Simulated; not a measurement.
# InSb, zinc blende: band edges under a change of volume

How fast do the gaps move when the cell is scaled evenly? The geometries come from the semilocal relaxation.

Calculated with an electronic-structure code, HSE06, PAW files of the set soft_1, cutoff 600 eV, Fermi–Dirac smearing 0.02 eV, k-mesh 5×5×5, no spin polarisation, no spin-orbit coupling.

Reference cell, relaxed at zero pressure with PBEsol (F-43m): a = 4.6116 Å, b = 4.6116 Å, c = 4.6116 Å, α = 60.00°, β = 60.00°, γ = 60.00°.

```
atom       x       y       z
  Sb  0.7500  0.7500  0.7500
  In  0.0000  0.0000  0.0000
```

At 106 (volume as a share of the relaxed volume) the gap closes or falls to 0.1 eV or less at this level, and those rows are left out.

Levels are read on the k-mesh and along lines from Γ to X = (0.5, 0, 0.5), L = (0.5, 0.5, 0.5), K = (0.375, 0.375, 0.75) and W = (0.5, 0.25, 0.75) in the reciprocal basis of this cell (the letters only name these points), and count from the highest filled level.

| ln(V/V0) | gap (eV) | direct gap at Γ (eV) |
| --- | --- | --- |
| −0.0619 | 0.789 | 0.789 |
| −0.0202 | 0.511 | 0.511 |
| 0.0000 | 0.378 | 0.378 |
| 0.0198 | 0.248 | 0.248 |
| 0.0392 | 0.118 | 0.118 |

**Question.** Fit the direct gap at Γ and give it at ln(V/V0) = −0.0408, a row left out above.

A straight line through the 5 rows: the means are −0.00462 for ln(V/V0) and 0.4088 for the level, Σ(Δx)² = 0.006062 and ΣΔxΔy = −0.04018, so the slope is −0.04018/0.006062 = −6.6289 and the intercept 0.4088 − (−6.6289)(−0.00462) = 0.3782.

The slope is the volume deformation potential of this gap, −6.63 eV, as a mean over the range. The line gives 0.649 eV. The run itself gives 0.649 eV, so the estimate misses by 0.000 eV, a rounding's worth.

The gap is direct at Γ in every row. Spin-orbit coupling, left out here, splits the valence top by 0.1 eV or more with such elements and lowers the gap.

Measured cost of this study's runs, whether or not they are used above (InSb, 2 atoms, cutoff 600 eV), all on 8 threads of Arm Neoverse V1, shared host:

| run | level | k-mesh | runs | wall time |
| --- | --- | --- | --- | --- |
| cell relaxation | PBEsol | 7×7×7 | 1 | 2.9 s |
| relaxation of atoms | PBEsol | 7×7×7 | 7 | 0.78 to 1.4 s each |
| SCF and bands | HSE06 | 5×5×5 | 6 | 4 to 4.2 min each |

[Logs are printed without paths, hosts, clocks, repeated set-up lines and the standing remarks that a program may print on its own settings, such as how far it seeks lower states.]
